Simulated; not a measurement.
# Gaps and decay in MgBr2/CdBr2 stacks, part 2 of 2

Wanted: band edges and complex bands along the stacking of MgBr2/CdBr2. The crystals are MgBr2 1T layers and CdBr2 1T layers, on a common net of side 3.83 Å (+0.0 % and -4.2 % against typed lattice constants near PBE's). Layer spacings come from each crystal relaxed along the normal on that net, and the joins take the mean spacing. The stacks are then relaxed. The first steps treat the bulk crystals alone.

PBE+D3(BJ) DFT, plane waves, PAW files (the session's first sound run).

So far. Step 8 (Minibands and complex bands along the stacking, atomic …): At the listed wavevectors the last open channel is at -0.33 eV and the next at +3.36 eV on the grid. At +1.65 eV, the grid energy nearest the filling level (the middle of the gap on the SCF mesh), the slowest state at the listed wavevectors decays with κ = 0.269 Å⁻¹, its amplitude falling by e over 3.7 Å. Step 9 (Relaxing the interfaces, stack MgBr2 6 / CdBr2 6 …): The largest force component on a free atom ends at 0.0017 eV/Å.

The structure was built from a prototype and need not be the compound's stable phase.

### 10. Band edges of the superlattice, atomic layers of each crystal 6×6

This step: PBE DFT, plane waves, PAW files.

Another period, with its own band edges.

The input, input.yaml:

```yaml
crystal:
  lattice:
    - [3.83, 0.0, 0.0]
    - [-1.915, 3.3168772965, 0.0]
    - [0.0, 0.0, 25.5508207242]
  atoms:
    - { symbol: Br, position: [0.3333333333, 0.6666666667, 0.0] }
    - { symbol: Mg, position: [0.0, 0.0, 0.0589950825] }
    - { symbol: Br, position: [0.6666666667, 0.3333333333, 0.117990165] }
    - { symbol: Br, position: [0.3333333333, 0.6666666667, 0.2451470529] }
    - { symbol: Mg, position: [0.0, 0.0, 0.3041421354] }
    - { symbol: Br, position: [0.6666666667, 0.3333333333, 0.3631372178] }
    - { symbol: Br, position: [0.3333333333, 0.6666666667, 0.489166348] }
    - { symbol: Cd, position: [0.0, 0.0, 0.5541421354] }
    - { symbol: Br, position: [0.6666666667, 0.3333333333, 0.6191179228] }
    - { symbol: Br, position: [0.3333333333, 0.6666666667, 0.7440192951] }
    - { symbol: Cd, position: [0.0, 0.0, 0.8089950825] }
    - { symbol: Br, position: [0.6666666667, 0.3333333333, 0.8739708699] }
kpoints:
  mp_grid: { grid: [8, 8, 2] }
  band_path: { path: [VBM, CBM], npoints: 24 }
scf:
  occupations: { method: fixed }
  max_iter: 120
hamiltonian:
  xc: pbe
output:
  eigenvalues: true
  write_potential: true
  write_density: true
  volumetric_format: npy
```

Command:

```console
$ dft run input.yaml --threads 4 --pin off --max-ram 8192MiB --backend cpu --events-out ev --progress --plain --runs-dir out
```

The job ended after 29 s (4 threads of Arm Neoverse V2, shared host; peak memory 0.92 GiB).

Numbers from this step:

- free energy: -42635.9225 eV
- gap on the k-mesh: 3.085 eV
- gap on path: 3.085 eV, by band count; negative where bands overlap
- edge places on path: 0, 3.20e-4 1/A along the path

Electronic bands along the path, in eV, zero at the Fermi level (highest filled level under fixed occupations); v1 is the highest filled band, c1 the lowest empty one:

| point | v4 | v3 | v2 | v1 | c1 | c2 | c3 | c4 |
| --- | --- | --- | --- | --- | --- | --- | --- | --- |
| VBM | -0.06 | -0.06 | 0.00 | 0.00 | 3.09 | 3.74 | 4.43 | 5.04 |
| halfway | -0.06 | -0.06 | 0.00 | 0.00 | 3.09 | 3.74 | 4.43 | 5.04 |
| CBM | -0.06 | -0.06 | 0.00 | 0.00 | 3.09 | 3.74 | 4.43 | 5.04 |

The searched edges give 3.09 eV, as on the mesh.

Between step 7 and this run (MgBr2 (6) / CdBr2 (6) and atomic layers of each crystal 6×6) the value for the gap on the k-mesh moves from 3.36 eV to 3.09 eV.

### 11. Minibands and complex bands along the stacking, atomic layers of each crystal 6×6

This step: PBE DFT, plane waves, PAW files; complex bands by layer matching along the plane's normal.

Changes to input.yaml since step 10:

```diff
@@ -20,3 +20,2 @@
   mp_grid: { grid: [8, 8, 2] }
-  band_path: { path: [VBM, CBM], npoints: 24 }
 scf:
@@ -28,4 +27,6 @@
   eigenvalues: true
-  write_potential: true
-  write_density: true
-  volumetric_format: npy
+  transmission:
+    leads: [[0, 0]]
+    kpoints: [[0.0, 0.0], [0.5, 0.0]]
+    e_range: [-1.5, 4.59]
+    de: 0.09
```

Run time: 40 s. Hardware: 4 threads; peak memory 0.92 GiB.

Numbers from this step:

```yaml
decay_constant_at_the_filling_level_zone_centre: 0.2545 Å⁻¹
decay_constant_at_the_filling_level_slowest_listed_point: 0.2545 Å⁻¹
```

Lower lead, k parallel (0, 0); values up to 0.7053 1/Å, a degenerate pair printed once or twice; energies at which all values exceed this have no row. Im kz of the slowest decaying states against energy, zero at the highest filled level on the SCF mesh:

| energy (eV) | decay 1 (Å⁻¹) | decay 2 (Å⁻¹) |
| --- | --- | --- |
| -1.50 | 0.0237 | - |
| -1.32 | - | - |
| -1.14 | 0.624 | - |
| -1.05 | 0.00892 | 0.567 |
| -0.87 | 0.379 | - |
| -0.69 | 0.0212 | 0.304 |
| -0.51 | 0.0171 | 0.0172 |
| -0.33 | 0.0751 | 0.264 |
| -0.24 | 0.111 | 0.328 |
| -0.06 | 0.112 | 0.154 |
| 0.03 | 0.170 | 0.363 |
| 0.12 | 0.183 | 0.476 |
| 0.30 | 0.205 | 0.588 |
| 0.48 | 0.221 | 0.660 |
| 0.66 | 0.233 | - |
| 0.75 | 0.238 | - |
| 0.93 | 0.246 | - |
| 1.11 | 0.251 | - |
| 1.29 | 0.254 | - |
| 1.47 | 0.255 | - |
| 1.56 | 0.255 | - |
| 1.74 | 0.252 | - |
| 1.92 | 0.247 | - |
| 2.10 | 0.239 | - |
| 2.28 | 0.228 | - |
| 2.37 | 0.221 | - |
| 2.55 | 0.204 | - |
| 2.73 | 0.180 | - |
| 2.91 | 0.143 | - |
| 3.09 | - | - |
| 3.27 | 0.104 | - |
| 3.36 | 0.107 | - |
| 3.54 | 0.0887 | - |
| 3.72 | - | - |
| 3.90 | 0.0896 | - |
| 4.08 | 0.100 | - |
| 4.17 | 0.0971 | - |
| 4.35 | 0.0663 | 0.696 |
| 4.53 | 0.0381 | 0.662 |

Lower lead, k parallel (0.5, 0); values up to 0.7053 1/Å, a degenerate pair printed once or twice; energies at which all values exceed this have no row. Table of Im kz of the slowest decaying states by energy, zero at the highest filled level on the SCF mesh:

| energy (eV) | decay 1 (Å⁻¹) | decay 2 (Å⁻¹) | decay 3 (Å⁻¹) |
| --- | --- | --- | --- |
| -1.50 | 0.0245 | 0.110 | 0.267 |
| -1.23 | 0.116 | 0.180 | 0.211 |
| -0.96 | 0.0810 | 0.148 | - |
| -0.60 | 0.0844 | 0.223 | 0.254 |
| -0.33 | 0.204 | 0.268 | - |
| -0.06 | 0.315 | 0.362 | - |
| 0.03 | 0.327 | 0.400 | - |
| 0.21 | 0.345 | 0.455 | - |
| 0.48 | 0.365 | 0.512 | - |
| 0.84 | 0.382 | 0.563 | - |
| 1.11 | 0.390 | 0.591 | - |
| 1.38 | 0.393 | 0.611 | - |
| 1.65 | 0.393 | 0.627 | - |
| 1.92 | 0.389 | 0.639 | - |
| 2.19 | 0.381 | 0.647 | - |
| 2.55 | 0.365 | 0.654 | - |
| 2.82 | 0.347 | 0.656 | - |
| 3.09 | 0.322 | 0.657 | - |
| 3.36 | 0.243 | 0.316 | 0.655 |
| 3.63 | 0.149 | 0.306 | 0.651 |
| 3.99 | 0.262 | 0.643 | - |
| 4.26 | 0.260 | 0.635 | - |
| 4.53 | 0.242 | 0.626 | 0.657 |

At the listed wavevectors the last open channel is at -0.42 eV and the next at +3.09 eV on the grid, wider than the gap, since narrow bands can fall between grid energies. At +1.56 eV, the grid energy nearest the filling level (the middle of the gap on the SCF mesh), the slowest state at the listed wavevectors decays with κ = 0.255 Å⁻¹, its amplitude falling by e over 3.9 Å.

### 12. Relaxing the interfaces, stack MgBr2 3 / CdBr2 6, atomic layers of each crystal 3×6

This step: PBE+D3(BJ) DFT, plane waves, PAW files.

System of this step: MgBr2 (3) / CdBr2 (6). The cell holds 9 atoms: 6 Br, 1 Mg and 2 Cd. Cell: a = 3.830 Å, b = 3.830 Å, c = 19.287 Å, α = 90.0°, β = 90.0°, γ = 120.0°. Regions: 0: MgBr2, 3 atoms (2 Br and 1 Mg); 1: CdBr2, 6 atoms (4 Br and 2 Cd). The structure's axis is c.

The input, input.yaml:

```yaml
crystal:
  lattice:
    - [3.83, 0.0, 0.0]
    - [-1.915, 3.3168772965, 0.0]
    - [0.0, 0.0, 19.2871123249]
  atoms:
    - { symbol: Br, position: [0.3333333333, 0.6666666667, 0.0] }
    - { symbol: Mg, position: [0.0, 0.0, 0.0781544044] }
    - { symbol: Br, position: [0.6666666667, 0.3333333333, 0.1563088088] }
    - { symbol: Br, position: [0.3333333333, 0.6666666667, 0.3232673278] }
    - { symbol: Cd, position: [0.0, 0.0, 0.4093447388] }
    - { symbol: Br, position: [0.6666666667, 0.3333333333, 0.4954221499] }
    - { symbol: Br, position: [0.3333333333, 0.6666666667, 0.6608866589] }
    - { symbol: Cd, position: [0.0, 0.0, 0.74696407] }
    - { symbol: Br, position: [0.6666666667, 0.3333333333, 0.833041481] }
kpoints:
  mp_grid: { grid: [8, 8, 2] }
scf:
  occupations: { method: fixed }
  max_iter: 120
hamiltonian:
  xc: pbe
  dispersion: d3bj
output:
  eigenvalues: false
  forces: true
relax:
  f_tol: 0.02
  max_steps: 40
```

Elapsed: 4.4 s, on 4 threads; peak memory 0.73 GiB; 17 s of CPU time.

Hardly anything moved in the relaxation; the energy changed by under 0.2 meV an atom.

The largest force component on a free atom ends at 0.0016 eV/Å.

### 13. Band edges of the superlattice, atomic layers of each crystal 3×6

This step: PBE DFT, plane waves, PAW files.

Changes to input.yaml since step 12:

```diff
@@ -17,2 +17,3 @@
   mp_grid: { grid: [8, 8, 2] }
+  band_path: { path: [VBM, CBM], npoints: 24 }
 scf:
@@ -22,8 +23,6 @@
   xc: pbe
-  dispersion: d3bj
 output:
-  eigenvalues: false
-  forces: true
-relax:
-  f_tol: 0.02
-  max_steps: 40
+  eigenvalues: true
+  write_potential: true
+  write_density: true
+  volumetric_format: npy
```

Elapsed: 17 s, on 4 threads; peak memory 0.69 GiB.

The searched edges give 3.04 eV, as on the mesh.

Between step 7 and this run (9 atoms and atomic layers of each crystal 3×6) the value for the gap on the k-mesh moves from 3.36 eV to 3.04 eV.

### 14. Minibands and complex bands along the stacking, atomic layers of each crystal 3×6

This step: PBE DFT, plane waves, PAW files; complex bands by layer matching along the plane's normal.

Changes to input.yaml since step 13:

```diff
@@ -17,3 +17,2 @@
   mp_grid: { grid: [8, 8, 2] }
-  band_path: { path: [VBM, CBM], npoints: 24 }
 scf:
@@ -25,4 +24,6 @@
   eigenvalues: true
-  write_potential: true
-  write_density: true
-  volumetric_format: npy
+  transmission:
+    leads: [[0, 0]]
+    kpoints: [[0.0, 0.0], [0.5, 0.0]]
+    e_range: [-1.5, 4.54]
+    de: 0.09
```

Wall time 18 s (4 threads); peak memory 0.69 GiB; 46 s of CPU time.

Lower lead, k parallel (0, 0); values up to 0.9344 1/Å, a degenerate pair printed once or twice; energies at which all values exceed this have no row. Im kz of the slowest decaying states against energy, zero at the highest filled level on the SCF mesh:

| energy (eV) | decay 1 (Å⁻¹) | decay 2 (Å⁻¹) | decay 3 (Å⁻¹) |
| --- | --- | --- | --- |
| -1.50 | 0.0163 | 0.791 | - |
| -1.32 | 0.725 | - | - |
| -1.14 | 0.643 | - | - |
| -1.05 | 0.592 | - | - |
| -0.87 | 0.0231 | 0.438 | - |
| -0.69 | 0.342 | - | - |
| -0.51 | - | - | - |
| -0.33 | 0.101 | 0.237 | - |
| -0.24 | 0.127 | 0.287 | - |
| -0.06 | 0.163 | - | - |
| 0.03 | 0.177 | 0.276 | - |
| 0.12 | 0.188 | 0.410 | - |
| 0.30 | 0.207 | 0.535 | - |
| 0.48 | 0.221 | 0.612 | - |
| 0.66 | 0.232 | 0.668 | - |
| 0.75 | 0.236 | 0.691 | - |
| 0.93 | 0.242 | 0.730 | - |
| 1.11 | 0.246 | 0.763 | - |
| 1.29 | 0.248 | 0.789 | - |
| 1.47 | 0.247 | 0.812 | - |
| 1.56 | 0.245 | 0.822 | - |
| 1.74 | 0.241 | 0.840 | - |
| 1.92 | 0.234 | 0.856 | - |
| 2.10 | 0.224 | 0.869 | - |
| 2.28 | 0.210 | 0.880 | - |
| 2.37 | 0.202 | 0.885 | - |
| 2.55 | 0.181 | 0.894 | - |
| 2.73 | 0.152 | 0.902 | 0.925 |
| 2.91 | 0.104 | 0.903 | 0.908 |
| 3.09 | 0.880 | 0.914 | - |
| 3.27 | 0.0621 | 0.857 | 0.918 |
| 3.36 | 0.0712 | 0.845 | 0.920 |
| 3.54 | 0.0545 | 0.820 | 0.923 |
| 3.72 | 0.794 | 0.926 | - |
| 3.90 | 0.0648 | 0.767 | 0.928 |
| 4.08 | 0.102 | 0.738 | 0.930 |
| 4.17 | 0.111 | 0.723 | 0.932 |
| 4.35 | 0.115 | 0.692 | - |
| 4.53 | 0.104 | 0.658 | - |

At the listed wavevectors the last open channel is at -0.06 eV and the next at +3.09 eV on the grid. At +1.56 eV, the grid energy nearest the filling level (the middle of the gap on the SCF mesh), the slowest state at the listed wavevectors decays with κ = 0.245 Å⁻¹, its amplitude falling by e over 4.1 Å.

### 15. A repeat with changed settings: hamiltonian.xc = "revpbe"

This step: PBE DFT, plane waves, PAW files; complex bands by layer matching along the plane's normal; changed: hamiltonian.xc = "revpbe".

This run repeats an earlier one, its twin (the minibands run), with one setting changed (hamiltonian.xc; files written aside). It is meant to test how much rests on the functional.

Changes to input.yaml since step 14:

```diff
@@ -21,3 +21,3 @@
 hamiltonian:
-  xc: pbe
+  xc: revpbe
 output:
```

It took 18 s on 4 threads; peak memory 0.69 GiB; 46 s of CPU time.

This step gave:

```yaml
free_energy: -35181.7573 eV
fermi_energy: 4.381 eV
gap_on_the_k_mesh: 3.185 eV
decay_constant_at_the_filling_level_zone_centre: 0.2572 Å⁻¹
decay_constant_at_the_filling_level_slowest_listed_point: 0.2572 Å⁻¹
```

Lower lead, k parallel (0, 0); values up to 0.9344 1/Å, a degenerate pair printed once or twice; energies at which all values exceed this have no row. Table of Im kz of the slowest decaying states by energy, zero at the highest filled level on the SCF mesh:

| energy (eV) | decay 1 (Å⁻¹) | decay 2 (Å⁻¹) | decay 3 (Å⁻¹) |
| --- | --- | --- | --- |
| -1.50 | 0.794 | - | - |
| -1.23 | 0.690 | - | - |
| -0.96 | 0.533 | - | - |
| -0.60 | 0.274 | - | - |
| -0.33 | 0.103 | 0.236 | - |
| -0.06 | 0.167 | - | - |
| 0.03 | 0.181 | 0.277 | - |
| 0.21 | 0.204 | 0.484 | - |
| 0.48 | 0.228 | 0.614 | - |
| 0.84 | 0.248 | 0.715 | - |
| 1.11 | 0.256 | 0.765 | - |
| 1.38 | 0.258 | 0.804 | - |
| 1.65 | 0.256 | 0.834 | - |
| 1.92 | 0.249 | 0.858 | - |
| 2.19 | 0.235 | 0.877 | - |
| 2.55 | 0.206 | 0.897 | - |
| 2.82 | 0.168 | 0.907 | 0.934 |
| 3.09 | 0.0957 | 0.901 | 0.915 |
| 3.36 | 0.0536 | 0.866 | 0.921 |
| 3.63 | 0.0669 | 0.830 | 0.925 |
| 3.99 | 0.062 | 0.777 | 0.929 |
| 4.26 | 0.117 | 0.734 | 0.931 |
| 4.53 | 0.126 | 0.687 | - |

Lower lead, k parallel (0.5, 0); values up to 0.9344 1/Å, a degenerate pair printed once or twice; energies at which all values exceed this have no row. The Im kz of the slowest decaying states by energy, zero at the highest filled level on the SCF mesh:

| energy (eV) | decay 1 (Å⁻¹) | decay 2 (Å⁻¹) | decay 3 (Å⁻¹) | decay 4 (Å⁻¹) |
| --- | --- | --- | --- | --- |
| -1.500 | 0.139 | 0.280 | - | - |
| -0.960 | 0.170 | 0.173 | - | - |
| -0.510 | 0.121 | 0.226 | 0.236 | - |
| 0.030 | 0.305 | 0.333 | 0.360 | - |
| 0.480 | 0.353 | 0.367 | 0.486 | - |
| 1.020 | 0.383 | 0.384 | 0.563 | - |
| 1.470 | 0.386 | 0.392 | 0.602 | - |
| 2.010 | 0.374 | 0.391 | 0.629 | - |
| 2.460 | 0.351 | 0.379 | 0.642 | - |
| 3.000 | 0.300 | 0.352 | 0.648 | - |
| 3.540 | 0.144 | 0.298 | 0.645 | 0.886 |
| 3.990 | 0.238 | 0.637 | 0.814 | - |
| 4.530 | 0.252 | 0.621 | 0.720 | - |

The least decay constant is 0.257 Å⁻¹ against 0.245 Å⁻¹ in the twin: a change of +5 %.

### 16. What came out

```json
{
  "gap, 9+3 layers": "3.36 eV",
  "gap, 6+6 layers": "3.09 eV",
  "gap, 3+6 layers": "3.04 eV",
  "least decay at +1.65 eV, listed points, 9+3 layers": "0.269 Å⁻¹",
  "least decay at +1.56 eV, listed points, 6+6 layers": "0.255 Å⁻¹",
  "least decay at +1.56 eV, listed points, 3+6 layers": "0.245 Å⁻¹"
}
```

The gap is smallest for 3+6 layers and largest for 9+3, a spread of 0.32 eV (3.04 to 3.36 eV). Both layers differ between these two. Thickening the first crystal alone, from 3 to 6 planes, takes the gap from 3.04 to 3.09 eV. A semilocal functional narrows gaps.

[Logs are printed without paths, hosts, clocks, repeated set-up lines and the standing remarks that a program may print on its own settings, such as how far it seeks lower states.]

[Hosts, paths, dates, database ids (printed as entryN), source tags and the programs' standing remarks are cut or masked in the printed files.]
